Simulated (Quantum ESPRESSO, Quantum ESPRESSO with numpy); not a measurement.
# NaLaTe2 (invented, started as CuAu-ordered zincblende): deformation potentials from strained cells, part 2 of 2

Wanted: volume and shear deformation potentials of NaLaTe2 (invented, started as CuAu-ordered zincblende), with elastic constants from the same runs. The cell was relaxed beforehand at this level; its volume lies 16.8 % under that of the starting entry.

Quantum ESPRESSO 7.5; DFT PBEsol, scalar-relativistic, plane waves, GBRV ultrasoft pseudopotentials.

So far. Step 2 (Ground state): At this level the gap is 2.18 eV on the k-mesh of the self-consistent run, which can miss the band edges. Step 3 (Curvature at the band edges): The refined gap is 2.178 eV, within a few meV of the value on the ground-state mesh. Spin–orbit coupling is left out, and with these heavy atoms it can move the edges and change the masses.

## Step 10: Ground state of the strained cell: along z, -1 % (continued)

The steps of the relaxation:

| step | energy less that of the first step (eV) | largest force (eV/Å) |
| --- | --- | --- |
| 1 | 0.0000 | 0.0552 |
| 2 | -0.0001 | 0.0493 |
| 3 | -0.0002 | 0.0430 |
| 4 | -0.0004 | 0.0334 |
| 5 | -0.0005 | 0.0190 |
| 6 | -0.0006 | 0.0000 |
| 7 | -0.0006 | 0.0000 |

The atoms that moved most (Å):

| atom | dx | dy | dz | length |
| --- | --- | --- | --- | --- |
| Te4 | 0.000 | 0.000 | 0.011 | 0.011 |
| Te3 | 0.000 | 0.000 | -0.011 | 0.011 |

The relaxed structure:

```xyz
4
Lattice="4.9909 0.0000 0.0000 0.0000 4.9909 0.0000 0.0000 0.0000 7.1562" Properties=species:S:1:pos:R:3 pbc="T T T"
Na    0.0000    0.0000    0.0000
La    2.4955    2.4955    3.5781
Te    0.0000    2.4955    1.8052
Te    2.4955    0.0000    5.3509
```

First to last step the energy falls by 0.001 eV; the largest move, 0.011 Å, is that of Te3 and 1 other atom alike.

## Step 11: Strained cell: along z, -1 %

Input file bands.in:

```
 &control
  verbosity = 'high'
    calculation='bands',
    prefix='x',
    outdir='./tmp',
    pseudo_dir='./pseudo',
 /
 &system
  nbnd = 24
    ibrav=0,
    nat=4,
    ntyp=3,
    ecutwfc=45.0,
    ecutrho=270.0,
    occupations='fixed',
 /
 &electrons
  diago_full_acc = .true.
  diago_thr_init = 1.0d-9
    conv_thr=1.0d-10,
    mixing_beta=0.7,
    electron_maxstep=100,
 /
 ATOMIC_SPECIES
 Na     22.9898  Na.upf
 La    138.9055  La.upf
 Te    127.6000  Te.upf
CELL_PARAMETERS angstrom
     4.990929719    0.000000000    0.000000000
     0.000000000    4.990929719    0.000000000
     0.000000000    0.000000000    7.156170372
ATOMIC_POSITIONS crystal
 Na     0.000000000   0.000000000   0.000000000
 La     0.500000000   0.500000000   0.500000000
 Te     0.000000000   0.500000000   0.252260938
 Te     0.500000000   0.000000000   0.747739062
K_POINTS crystal
 4
   0.000000000  0.000000000  0.000000000 1
  -0.377252854 -0.377252854  0.000000000 1
  -0.377252854  0.377252854  0.000000000 1
   0.000000000  0.000000000  0.500000000 1
```

On the command line:

```console
$ OMP_NUM_THREADS=1 mpirun -n 4 pw.x -nk 4 -in bands.in > bands.out
```

Elapsed: 3.7 s, on 4 MPI ranks of Arm Neoverse V2, shared host; peak memory 0.26 GiB; 14 s of CPU time.

From the highest filled level of the list; bands 1 to 16 are filled. Levels at the listed points:

| k1 | k2 | k3 | band 14 (eV) | band 15 (eV) | band 16 (eV) | band 17 (eV) | band 18 (eV) | band 19 (eV) |
| --- | --- | --- | --- | --- | --- | --- | --- | --- |
| 0 | 0 | 0 | -0.8333 | -0.1654 | -0.1654 | 2.194 | 2.666 | 2.813 |
| -0.3773 | -0.3773 | 0 | -0.6036 | -0.5332 | -0.3277 | 2.281 | 2.434 | 2.773 |
| -0.3773 | 0.3773 | 0 | -0.6036 | -0.5332 | -0.3277 | 2.281 | 2.434 | 2.773 |
| 0 | 0 | 0.5 | -1.073 | 0 | 0 | 2.548 | 2.728 | 2.736 |

## Step 12: Deformation potentials

Levels of different cells share no zero. Differences between bands need none; single edges are taken against the potential at the nuclei and a deep semicore band.

This step: DFT PBEsol, scalar-relativistic, plane waves, GBRV ultrasoft pseudopotentials (Quantum ESPRESSO with numpy post-processing).

Numbers from this step:

* modulus for uniform scaling (Voigt): 18.7 GPa
* conduction volume potential: 2.39 eV, from the deepest semicore band
* valence volume potential: 2.479 eV, from the deepest semicore band
* bulk modulus: 18.3 GPa
* volume deformation potential of the gap: -0.09 eV, dE_gap/dlnV
* pressure coefficient of the gap: 42.9 meV/GPa

Central differences at +-0.01; hydro per unit volume strain; mean over a degenerate set; potential at the nuclei: smooth potential under a Gaussian of 0.2 Å, mean over atoms; neither reference gives absolute potentials. Deformation, by row:

| strain | band | point | kx (Å⁻¹) | ky (Å⁻¹) | kz (Å⁻¹) | dE/d(strain), from the electrostatic potential at the nuclei (eV) | the same from the deepest semicore band (eV) | lowest branch less the mean (eV) | highest branch less the mean (eV) |
| --- | --- | --- | --- | --- | --- | --- | --- | --- | --- |
| hydro | conduction | Γ | 0 | 0 | 0 | 0.979 | 2.39 | - | - |
| hydro | conduction | Γ-M 0.75 | -0.475 | -0.475 | 0 | 1.345 | 2.756 | - | - |
| hydro | valence | Z | 0 | 0 | -0.435 | 1.068 | 2.479 | 0 | 0 |
| zz | conduction | Γ | 0 | 0 | 0 | 0.387 | 2.352 | - | - |
| zz | conduction | Γ-M 0.75 | -0.475 | -0.475 | 0 | 2.086 | 4.051 | - | - |
| zz | valence | Z | 0 | 0 | -0.435 | 2.045 | 4.011 | 0 | 0 |

One per cent more volume, by uniform scaling, moves the gap of 2.18 eV by -1 meV.

## Step 13: Ground state of the strained cell: along x, +1 %

A run of this session that gave no result, listed at the end.

This step: DFT PBEsol, scalar-relativistic, plane waves, GBRV ultrasoft pseudopotentials (Quantum ESPRESSO 7.5).

The cell differs from the one that the last finished run ended in (a 4.991 → 5.041 Å, c 7.156 → 7.228 Å).

Input file relax.in:

```
 &control
    calculation='relax',
    prefix='x',
    outdir='./tmp',
    pseudo_dir='./pseudo',
    tprnfor=.true.,
    tstress=.true.,
    forc_conv_thr=1.5d-04,
    etot_conv_thr=1.0d-06,
    nstep=40,
 /
 &system
    ibrav=0,
    nat=4,
    ntyp=3,
    ecutwfc=45.0,
    ecutrho=270.0,
    occupations='fixed',
    nbnd=18,
 /
 &electrons
    conv_thr=1.0d-10,
    mixing_beta=0.7,
    electron_maxstep=100,
 /
 &ions
 /
ATOMIC_SPECIES
 Na     22.9898  Na.upf
 La    138.9055  La.upf
 Te    127.6000  Te.upf
CELL_PARAMETERS angstrom
     5.040839016    0.000000000    0.000000000
     0.000000000    4.990929719    0.000000000
     0.000000000    0.000000000    7.228454921
ATOMIC_POSITIONS crystal
 Na     0.000000000   0.000000000   0.000000000
 La     0.500000000   0.500000000   0.500000000
 Te     0.000000000   0.500000000   0.253769319
 Te     0.500000000   0.000000000   0.746230681
K_POINTS automatic
 4 4 4 0 0 0
```

On the command line:

```console
$ OMP_NUM_THREADS=1 mpirun -n 4 pw.x -nk 4 -in relax.in > relax.out
```

It took 4.1 min on 4 MPI ranks; peak memory 0.14 GiB.

The run was cut off at the time limit before the relaxation met all its tests.

## Step 14: What came out

| Item | Value |
| --- | --- |
| modulus for uniform scaling (Voigt) | 18.7 GPa |
| conduction volume potential | 2.39 eV, from the deepest semicore band |
| valence volume potential | 2.479 eV, from the deepest semicore band |
| bulk modulus | 18.3 GPa |
| volume deformation potential of the gap | -0.09 eV, dE_gap/dlnV |
| pressure coefficient of the gap | 42.9 meV/GPa |

In words: The gap changes by -0.09 eV per unit of uniform volume strain, and by 43 meV per GPa of hydrostatic pressure. The gap hardly moves with uniform scaling of the cell. Pressure strains the axes unevenly, so the pressure coefficient follows from the strain along each axis and is not the volume potential over the bulk modulus. Differences between bands need no reference. Shifts of a single edge depend on the reference, and neither one used here is absolute. Spin–orbit coupling is left out, which can shift and split bands of the heavier elements. The structure was built on a prototype and is not known to exist; its stability against other structures was not tested. Below cubic symmetry pressure strains the axes unequally, so the pressure coefficient is built from the potentials along the axes and differs from −a/B.

[Launcher and loader lines and one remark on files are left out of these logs.]

[Logs are printed without paths, hosts, clocks, repeated set-up lines and the standing remarks that a program may print on its own settings, such as how far it seeks lower states.]

[Hosts, paths, dates, database ids (printed as entryN), source tags and the programs' standing remarks are cut or masked in the printed files.]
